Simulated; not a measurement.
**The 2H-MoSe2 monolayer under a gate**

Aim: charge, voltage and capacitance of the 2H-MoSe2 monolayer in a field-effect set-up.

Program: an electronic-structure code. Level of theory: plane-wave DFT, PBE-D3(BJ), built-in PAW. Results are calculated unless marked as measured.

## Step 1: The starting structure

The cell holds 3 atoms: 2 Se and 1 Mo. Cell: a = 3.320 Å, b = 3.320 Å, c = 21.531 Å, α = 90.0°, β = 90.0°, γ = 120.0°. Vacuum lies along c.

## Step 2: Relaxation

The starting cell is a guess, so the in-plane lattice and the atoms are relaxed first, with the slab cut off from its images along the normal. The program lengthens the vector along the normal by itself, so c and the volume that it reports differ from the typed ones.

input.yaml reads:

```yaml
crystal:
  lattice:
    - [3.32, 0.0, 0.0]
    - [-1.66, 2.8752043406, 0.0]
    - [0.0, 0.0, 21.5310636736]
  atoms:
    - { symbol: Se, position: [0.3333333333, 0.6666666667, 0.4180007145] }
    - { symbol: Mo, position: [0.0, 0.0, 0.5] }
    - { symbol: Se, position: [0.3333333333, 0.6666666667, 0.5819992855] }
  periodic: [true, true, false]
kpoints:
  mp_grid: { grid: [12, 12, 1] }
hamiltonian:
  xc: pbe
  dispersion: d3bj
scf:
  occupations: { method: fermi_dirac, width: 0.05 }
  convergence: { dr2_threshold: 1.0e-09 }
relax:
  f_tol: 0.004
  max_steps: 90
  cell: {}
output:
  write_potential: true
  write_density: true
  volumetric_format: npy
```

Launch:

```sh
$ dft run input.yaml --threads 4 --pin off --max-ram 6144MiB --backend cpu --events-out ev --progress --plain --runs-dir out
```

Numbers of over 12 decimals in the logs are rounded to 6 here.

Output:

```text
Warning: crystal.periodic: the lattice vector that does not repeat stood 0.000° off the slab's normal, 21.531 Å along it as the deck builds it. The run solves the slab on a vector along the normal, 30.862 Å long, with every atom where it was (on the deck's vector they left 18.00 Å outside them, and the widest stretch free of ions among them is 1.77 Å). A fractional position that the run reports is one of the run's ce [...]
Warning: relax.cell: scf.convergence.dr2_threshold = 1e-9 eV is looser than the 1.63854125025e-10 eV advised for a relaxation that steers and ends on the stress (1e-10 eV for each atom of the cell: 3, times the square of relax.cell.stress_2d_tol = 0.05 N/m over 13.5 Å (the atoms' height at the walk's start and 5 Å past either face), 3.695e-2 GPa, over a crystal's default 0.05). What an SCF threshold leaves in a stress goes as its square root, and in the free energy as the threshold itself, and one threshold admits the most on a small cell: [figures from the program's tests cut] Set scf.convergence.dr2_threshold to 1.63854125025e-10 eV or tighter. [rest of the remark cut]
crystal.periodic: the lattice vector that does not repeat stood 0.000° off the slab's normal, 21.531 Å along it as the deck builds it. The run solves the slab on a vector along the normal, 30.862 Å long, with every atom where it was (on the deck's vector they left 18.00 Å outside them, and the widest stretch free of ions among them is 1.77 Å). A fractional position that the run reports is one of the run's cell, which [...]
Engine: dft, aarch64-unknown-linux-gnu
Pseudopotentials: kind: paw
Pseudopotential: Se, paw, valence charge 16, recommended cutoff 420 eV (normal), Se.paw
Pseudopotential: Mo, paw, valence charge 14, recommended cutoff 420 eV (normal), Mo.paw
Functional definition: PBE
  parameter kappa = 0.804
  parameter beta = 0.066725
  exchange = pbe_x(kappa = kappa, mu = beta*pi^2/3)
  correlation = pbe_c(beta = beta)
Crystal: 3 atoms, lattice volume = 294.600 Å³
Basis set: ecut = 420 eV, 5863 PW (Γ), exchange–correlation on 48×48×432 points (8 copies of the dense FFT grid, shifted against one another)
Bands: 28, of which v1, the nominal top of the filled ones, is band 23 counted from 1 (22 counted from 0)
Symmetry: 12 space group operations
Space group: P-6m2 (ITA 187), of the structure as read, at distance tolerance 6.7e-5 Å
k-points: 19 of 144 (time reversal used)
Non-local potential: Se, projectors of the file, l = 0: 2, l = 1: 2, l = 2: 3, l = 3: 1
Non-local potential: Mo, projectors of the file, l = 0: 3, l = 1: 2, l = 2: 2, l = 3: 1
PAW form: soft (Blöchl's): semilocal exchange-correlation on the pseudo side does not see the compensation charge
PAW one-centre angular grid: Se, 590 points (default); XC on 64 Gauss nodes
PAW one-centre angular grid: Mo, 590 points (default); XC on 64 Gauss nodes
Initial density: superposition of atomic densities (neutral atoms: chi_scale 0, normalization atom), corrected by the library's trained network
Initial wavefunctions: pseudopotential atomic-orbital guess
Functional: x = pbe(κ = 0.804, μ = 0.219515), c = pbe(β = 0.066725)
SCF iter   1: F=—  HF=-15897.083880 eV  |F-HF|=—  |Δ(HF+E_count)|=         —  Δρ=2.67e-3  dr2=2.94e-2  ethr=1.77e-3  ⟨swp⟩=13.5  Hψ=3538  notcnv=0
preconditioner: auto → Resta (q_TF=auto, 2.002 Å⁻¹)  ε∞=2.3  [insulator: Δε(μ)=1.272 eV  Ē_g=7.964 eV  σ=0.050 eV  W_gap=1.00  n_scr=18 (ndim 8)  ℏωp=9.2 eV  f_vac=0.763  D(μ)=0.00/eV (n_scr^D=0)  ε∞_Penn≈2.3  vacuum switching on, ρ_ref=4.6e-3 e/Å³]
SCF iter   2: F=—  HF=-15897.091187 eV  |F-HF|=—  |Δ(HF+E_count)|=   7.31e-3  Δρ=2.85e-3  dr2=6.49e-2  ethr=6.40e-5  ⟨swp⟩=3.7  Hψ=1338  notcnv=0  defer=2
SCF iter   3: F=—  HF=-15897.085194 eV  |F-HF|=—  |Δ(HF+E_count)|=   5.99e-3  Δρ=1.02e-3  dr2=1.85e-3  ethr=6.40e-5  ⟨swp⟩=2.9  Hψ=806  notcnv=0  defer=2
SCF iter   4: F=—  HF=-15897.086648 eV  |F-HF|=—  |Δ(HF+E_count)|=   1.45e-3  Δρ=1.36e-4  dr2=4.04e-5  ethr=4.02e-6  ⟨swp⟩=3.1  Hψ=926  notcnv=0  defer=2
SCF iter   5: F=—  HF=-15897.086676 eV  |F-HF|=—  |Δ(HF+E_count)|=   2.80e-5  Δρ=3.18e-5  dr2=1.44e-6  ethr=8.78e-8  ⟨swp⟩=3.5  Hψ=1150  notcnv=0  defer=2
SCF iter   6: F=—  HF=-15897.086671 eV  |F-HF|=—  |Δ(HF+E_count)|=   5.35e-6  Δρ=8.12e-6  dr2=4.58e-7  ethr=3.13e-9  ⟨swp⟩=3.7  Hψ=1213  notcnv=0  defer=2
SCF iter   7: F=—  HF=-15897.086671 eV  |F-HF|=—  |Δ(HF+E_count)|=   5.86e-8  Δρ=2.50e-6  dr2=4.61e-8  ethr=9.95e-10  ⟨swp⟩=2.7  Hψ=802  notcnv=0  defer=2
SCF iter   8: F=—  HF=-15897.086671 eV  |F-HF|=—  |Δ(HF+E_count)|=   3.43e-8  Δρ=4.75e-7  dr2=7.98e-10  ethr=2.17e-12  ⟨swp⟩=11.4  Hψ=4591  notcnv=0
SCF iter   9: F=-15897.086671 eV  HF=-15897.086671 eV  |F-HF|=1.35e-9  |Δ(HF+E_count)|=   6.24e-9  Δρ=1.16e-7  dr2=4.18e-11  ethr=1.74e-12  ⟨swp⟩=9.7  Hψ=3116  notcnv=0
SCF 1 converged in 9 iterations: F = -15897.086671 eV  dr2 = 4.18e-11
  greatest PAW one-centre occupation: 1.000 electrons in one spin orbital (limit 2), on the Se atom at site 2 (counted from 0), in its partial waves of l = 2
relax step   1: F+E_penalty+E_count = -15897.08667093 eV  Δ(F+E_penalty+E_count) = +0.000e0 eV  max|allowed force component| = 1.470e0 eV/Å  Δτ_max = 0.0000 Å  P = -4.276 N/m  Ω = 294.600 Å³  fix = [c, alpha, beta]  reactions: c -0.000 N/m  (9 SCF iters, accepted)
Crystal: 3 atoms, lattice volume = 291.558 Å³
Basis set: ecut = 420 eV, 5791 PW (Γ), exchange–correlation on 48×48×432 points (8 copies of the dense FFT grid, shifted against one another)
Initial density: handed on by an earlier stage of this run
Initial wavefunctions: those handed on with the density
iter 1 solved again at ethr=4.93e-4 eV; its pass at ethr=3.10e-3 eV (dr2=2.27e-1 eV) is discarded
SCF iter   1: F=—  HF=-15897.110452 eV  |F-HF|=—  |Δ(HF+E_count)|=         —  Δρ=7.10e-3  dr2=2.30e-1  ethr=4.93e-4  ⟨swp⟩=1.9  Hψ=3692  notcnv=0
preconditioner: auto → Resta (q_TF=auto, 2.006 Å⁻¹)  ε∞=2.1  [insulator: Δε(μ)=1.148 eV  Ē_g=8.634 eV  σ=0.050 eV  W_gap=1.00  n_scr=18 (ndim 8)  ℏωp=9.2 eV  f_vac=0.779  D(μ)=0.00/eV (n_scr^D=0)  ε∞_Penn≈2.1  vacuum switching on, ρ_ref=5.4e-3 e/Å³]
SCF iter   2: F=—  HF=-15897.108838 eV  |F-HF|=—  |Δ(HF+E_count)|=   1.61e-3  Δρ=5.88e-3  dr2=2.50e-1  ethr=4.93e-4  ⟨swp⟩=3.5  Hψ=1000  notcnv=0
SCF iter   3: F=—  HF=-15897.076189 eV  |F-HF|=—  |Δ(HF+E_count)|=   3.26e-2  Δρ=2.33e-3  dr2=1.49e-2  ethr=4.93e-4  ⟨swp⟩=3.0  Hψ=949  notcnv=0  defer=7
SCF iter   4: F=—  HF=-15897.073968 eV  |F-HF|=—  |Δ(HF+E_count)|=   2.22e-3  Δρ=5.21e-4  dr2=5.17e-4  ethr=3.23e-5  ⟨swp⟩=3.2  Hψ=959  notcnv=0  defer=7
[...]
Crystal: 3 atoms, lattice volume = 287.645 Å³
Basis set: ecut = 420 eV, 5719 PW (Γ), exchange–correlation on 48×48×432 points (8 copies of the dense FFT grid, shifted against one another)
iter 1 solved again at ethr=1.67e-4 eV; its pass at ethr=3.10e-3 eV (dr2=7.69e-2 eV) is discarded
SCF iter   1: F=—  HF=-15897.267039 eV  |F-HF|=—  |Δ(HF+E_count)|=         —  Δρ=4.40e-3  dr2=7.34e-2  ethr=1.67e-4  ⟨swp⟩=2.5  Hψ=3588  notcnv=0
preconditioner: auto → Resta (q_TF=auto, 2.010 Å⁻¹)  ε∞=2.2  [insulator: Δε(μ)=1.533 eV  Ē_g=8.392 eV  σ=0.050 eV  W_gap=1.00  n_scr=18 (ndim 8)  ℏωp=9.3 eV  f_vac=0.767  D(μ)=0.00/eV (n_scr^D=0)  ε∞_Penn≈2.2  vacuum switching on, ρ_ref=5.1e-3 e/Å³]
SCF iter   2: F=—  HF=-15897.266084 eV  |F-HF|=—  |Δ(HF+E_count)|=   9.54e-4  Δρ=3.56e-3  dr2=1.00e-1  ethr=1.60e-4  ⟨swp⟩=3.1  Hψ=991  notcnv=0
SCF iter   3: F=—  HF=-15897.255270 eV  |F-HF|=—  |Δ(HF+E_count)|=   1.08e-2  Δρ=1.66e-3  dr2=9.50e-3  ethr=1.60e-4  ⟨swp⟩=3.0  Hψ=920  notcnv=0  defer=1
SCF iter   4: F=—  HF=-15897.254012 eV  |F-HF|=—  |Δ(HF+E_count)|=   1.26e-3  Δρ=4.50e-4  dr2=3.85e-4  ethr=2.07e-5  ⟨swp⟩=2.8  Hψ=932  notcnv=0  defer=2
SCF iter   5: F=—  HF=-15897.254019 eV  |F-HF|=—  |Δ(HF+E_count)|=   7.58e-6  Δρ=1.06e-4  dr2=5.16e-5  ethr=8.37e-7  ⟨swp⟩=3.7  Hψ=1076  notcnv=0  defer=2
SCF iter   6: F=—  HF=-15897.254017 eV  |F-HF|=—  |Δ(HF+E_count)|=   2.17e-6  Δρ=3.50e-5  dr2=7.75e-6  ethr=1.12e-7  ⟨swp⟩=3.4  Hψ=947  notcnv=0  defer=2
SCF iter   7: F=—  HF=-15897.254014 eV  |F-HF|=—  |Δ(HF+E_count)|=   3.32e-6  Δρ=1.19e-5  dr2=1.02e-6  ethr=1.69e-8  ⟨swp⟩=2.7  Hψ=896  notcnv=0  defer=2
SCF iter   8: F=—  HF=-15897.254014 eV  |F-HF|=—  |Δ(HF+E_count)|=   5.31e-7  Δρ=1.64e-6  dr2=1.09e-8  ethr=2.21e-9  ⟨swp⟩=2.6  Hψ=754  notcnv=0  defer=2
SCF iter   9: F=-15897.254014 eV  HF=-15897.254014 eV  |F-HF|=1.36e-9  |Δ(HF+E_count)|=   1.77e-8  Δρ=4.92e-7  dr2=8.56e-10  ethr=2.17e-12  ⟨swp⟩=11.2  Hψ=4832  notcnv=0
SCF 3 converged in 9 iterations: F = -15897.254014 eV  dr2 = 8.56e-10
relax step   3: F+E_penalty+E_count = -15897.25401434 eV  Δ(F+E_penalty+E_count) = -1.673e-1 eV  max|allowed force component| = 2.297e-1 eV/Å  Δτ_max = 0.0757 Å  P = -0.388 N/m  Ω = 287.645 Å³  energy of the carried Pulay correction = +1.776e-4 eV  fix = [c, alpha, beta]  reactions: c -0.000 N/m  (9 SCF iters, accepted)
[...]
relax step   4: F+E_penalty+E_count = -15897.25723249 eV  Δ(F+E_penalty+E_count) = -3.218e-3 eV  max|allowed force component| = 3.818e-2 eV/Å  Δτ_max = 0.0172 Å  P = +0.075 N/m  Ω = 287.946 Å³  energy of the carried Pulay correction = +1.698e-4 eV  fix = [c, alpha, beta]  reactions: c +0.000 N/m  (8 SCF iters, accepted)
[...]
relax step   5: F+E_penalty+E_count = -15897.25732087 eV  Δ(F+E_penalty+E_count) = -8.838e-5 eV  max|allowed force component| = 7.500e-4 eV/Å  Δτ_max = 0.0024 Å  P = -0.002 N/m  Ω = 287.941 Å³  energy of the carried Pulay correction = +1.700e-4 eV  fix = [c, alpha, beta]  reactions: c -0.000 N/m  (6 SCF iters, accepted)
Initial wavefunctions: pseudopotential atomic-orbital guess (no wavefunctions were taken with the density)
iter 1 solved again at ethr=1.93e-7 eV; its pass at ethr=3.10e-3 eV (dr2=8.88e-5 eV) is discarded
SCF iter   1: F=—  HF=-15897.257136 eV  |F-HF|=—  |Δ(HF+E_count)|=         —  Δρ=1.43e-5  dr2=8.69e-8  ethr=1.93e-7  ⟨swp⟩=6.5  Hψ=5866  notcnv=0
preconditioner: auto → Resta (q_TF=auto, 2.010 Å⁻¹)  ε∞=2.2  [insulator: Δε(μ)=1.555 eV  Ē_g=8.388 eV  σ=0.050 eV  W_gap=1.00  n_scr=18 (ndim 8)  ℏωp=9.3 eV  f_vac=0.770  D(μ)=0.00/eV (n_scr^D=0)  ε∞_Penn≈2.2  vacuum switching on, ρ_ref=5.1e-3 e/Å³]
SCF iter   2: F=—  HF=-15897.257126 eV  |F-HF|=—  |Δ(HF+E_count)|=   1.04e-5  Δρ=7.41e-6  dr2=2.39e-8  ethr=1.89e-10  ⟨swp⟩=5.5  Hψ=1737  notcnv=0
SCF iter   3: F=—  HF=-15897.257126 eV  |F-HF|=—  |Δ(HF+E_count)|=   2.37e-8  Δρ=2.18e-6  dr2=1.54e-8  ethr=5.19e-11  ⟨swp⟩=2.7  Hψ=1043  notcnv=0
SCF iter   4: F=—  HF=-15897.257126 eV  |F-HF|=—  |Δ(HF+E_count)|=  8.19e-10  Δρ=1.26e-6  dr2=1.04e-8  ethr=3.35e-11  ⟨swp⟩=2.9  Hψ=844  notcnv=0
SCF iter   5: F=—  HF=-15897.257126 eV  |F-HF|=—  |Δ(HF+E_count)|=  5.62e-10  Δρ=5.30e-7  dr2=1.60e-9  ethr=2.25e-11  ⟨swp⟩=2.0  Hψ=659  notcnv=0
SCF iter   6: F=-15897.257126 eV  HF=-15897.257126 eV  |F-HF|=7.28e-12  |Δ(HF+E_count)|=  1.62e-10  Δρ=1.29e-7  dr2=1.10e-10  ethr=2.17e-12  ⟨swp⟩=15.8  Hψ=4247  notcnv=0
SCF 6 converged in 6 iterations: F = -15897.257126 eV  dr2 = 1.10e-10
relax step   6: F+E_penalty+E_count = -15897.25712578 eV  Δ(F+E_penalty+E_count) = +1.951e-4 eV  max|allowed force component| = 7.019e-4 eV/Å  Δτ_max = 0.0000 Å  P = -0.000 N/m  Ω = 287.941 Å³  fix = [c, alpha, beta]  reactions: c -0.000 N/m  stress off target by 2.92e-4 N/m on what of the cell is left free  SCF on the basis re-selected at this cell (its energy is not comparable with the rows above)  (6 SCF iters)
basis re-selected at this cell: Δ(F+E_penalty+E_count) = +1.951e-4 eV, ΔP = +0.002 N/m vs the last step (what re-selecting the basis moved, of the pressure what is left beyond the Pulay correction that the steps carried, after the strain that the cell walked since its last selection, with what the two solves' SCF thresholds leave and, on support functions, any second-order correction that the steps lacked; it is no m [...]
SCF converged after 6 iterations
Free energy (F): -15897.257126 eV
Harris-Foulkes:  -15897.257126 eV  (|F-HF|=7.28e-12)
Internal energy: -15897.257126 eV  (E = F + TS)
E sigma→0 (E₀):  -15897.257126 eV
Entropy (-TS):   -0.000000 eV (-0.000 meV/atom)
Fermi energy:    -4.523301 eV
--- Per-component energies (eV) ---
  E_band       = -1610.605869
  E_kinetic    = 679.443642
  E_local      = -128892.838808  (includes V_loc(G=0)·N_el)
  E_nonlocal   = -1047.978566
  E_hartree    = 63891.881917
  E_xc         = -392.757267
  E_vxc        = -426.517715  (∫ρ·V_xc dr)
  E_paw        = -7024.142130  (= ΣΔE_a)
  E_vpaw       = 293.524325  (= ΣTr[D̂ρ^β])
  E_aug_tail   = -0.001142  (compensation charges beyond the density's cutoff)
  E_ewald      = 56890.176976
  E_disp       = -1.041748  (pairwise vdW)
  E_smearing   = -0.000000  (= −TS)
  E_closure    = 0.000000  (closes the sum)
  Σ components = -15897.257126   (vs F -15897.257126, Δ=0.00e0)
--- Forces (eV/Å), atoms counted from 1 ---
  atom   1  Se     0.00000000     0.00000000     0.00070185
  atom   2  Mo     0.00000000    -0.00000000    -0.00000000
  atom   3  Se     0.00000000     0.00000000    -0.00070185
  max |Σ_I F_I| component: 1.27e-17 eV/Å
--- 2D stress c σ (N/m, compression-positive) ---
       -0.000292      -0.000000       0.000000
        0.000000      -0.000292       0.000000
        0.000000       0.000000      -0.000000
  P = ½ c Tr σ = -0.0003 N/m
--- Band table (eV; the first three rows and the last of 19) ---
  k-point 0: bands = [... 19 lower, -7.2218, -6.3802, -6.3802, -5.6402, -2.3550, -2.3550, -2.1277, -2.1277, ... 1 higher]
  k-point 1: bands = [... 19 lower, -7.2788, -6.5397, -6.2652, -5.6620, -2.6366, -2.5694, -2.2756, -2.2106, ... 1 higher]
  k-point 2: bands = [... 19 lower, -7.0056, -6.9185, -6.3207, -5.8020, -3.2176, -2.9157, -2.6232, -1.8891, ... 1 higher]
  k-point 18: bands = [... 19 lower, -8.6866, -8.2808, -7.4656, -5.2772, -3.7221, -2.7400, -2.1530, -0.8084, ... 1 higher]
  the weakly bound empty levels are not read free of the cell's end (no_gap_told)
--- Relaxed structure (5 steps of the walk, 4 accepted, 1 SCFs on fresh bases) ---
  F+E_penalty+E_count = -15897.25712578 eV   max|allowed force component| = 7.019e-4 eV/Å   (the final SCF, on the basis selected at the relaxed cell)
  cell:  # Å, volume = 287.9410 Å³
    - [3.282264, -2.0947613732424822e-18, 0]
    - [-1.641132, 2.842524, 0]
    - [0, 0, 30.862127]
  atoms:
    - { symbol: Se, position: [0.333333, 0.666667, 0.294551] }
    - { symbol: Mo, position: [0, -2.8783559898885975e-17, 0.348827] }
    - { symbol: Se, position: [0.333333, 0.666667, 0.403103] }
```

Run time: 24 s. Hardware: 4 threads of Arm Neoverse V2, shared host; peak memory 0.61 GiB; 94 s of CPU time.

Relaxation path:

| step | energy less that of the first step (eV) | largest force component (eV/Å) | volume (Å³) |
| --- | --- | --- | --- |
| 1 | 0.0000 | 1.4703 | 294.60 |
| 2 | 0.0126 | 1.8795 | 291.56 |
| 3 | -0.1673 | 0.2297 | 287.64 |
| 4 | -0.1706 | 0.0382 | 287.95 |
| 5 | -0.1707 | 0.0008 | 287.94 |
| 6* | -0.1705 | 0.0007 | 287.94 |

Relaxation steps marked * repeat the geometry before them on a plane-wave basis chosen anew for their cell, so energy and pressure can jump there. Relaxation step 2 was tried and not accepted.

The run keeps the 12 symmetry operations that it works with, so distortions that break them were not tested.

```
cell as run  before  after  change
      a (Å)   3.320  3.282  -1.1 %
      b (Å)   3.320  3.282  -1.1 %
```

The atoms that moved most (Å, along periodic axes as changes of fractional coordinates times the final cell, across vacuum about the mean position):

```csv
atom,dx,dy,dz,length
Se1,0.000,0.000,0.090,0.090
Se3,0.000,0.000,-0.090,0.090
```

Final coordinates:

```xyz
3
Lattice="3.2823 0.0000 0.0000 -1.6411 2.8425 0.0000 0.0000 0.0000 30.8621" Properties=species:S:1:pos:R:3
Se    0.0000    1.8950    9.0905
Mo    0.0000    0.0000   10.7655
Se    0.0000    1.8950   12.4406
```

The lattice constant a goes from 3.320 to 3.282 Å.

[end of part 1 of 3]

[Logs are printed without paths, hosts, clocks, repeated set-up lines and the standing remarks that a program may print on its own settings, such as how far it seeks lower states.]

[Hosts, paths, dates, database ids (printed as entryN), source tags and the programs' standing remarks are cut or masked in the printed files.]

[Maps of the electrostatic potential energy from the program leave out the sawtooth potential of an applied field or a dipole correction, so their vacuum need not be flat; planar profiles and work functions include it.]
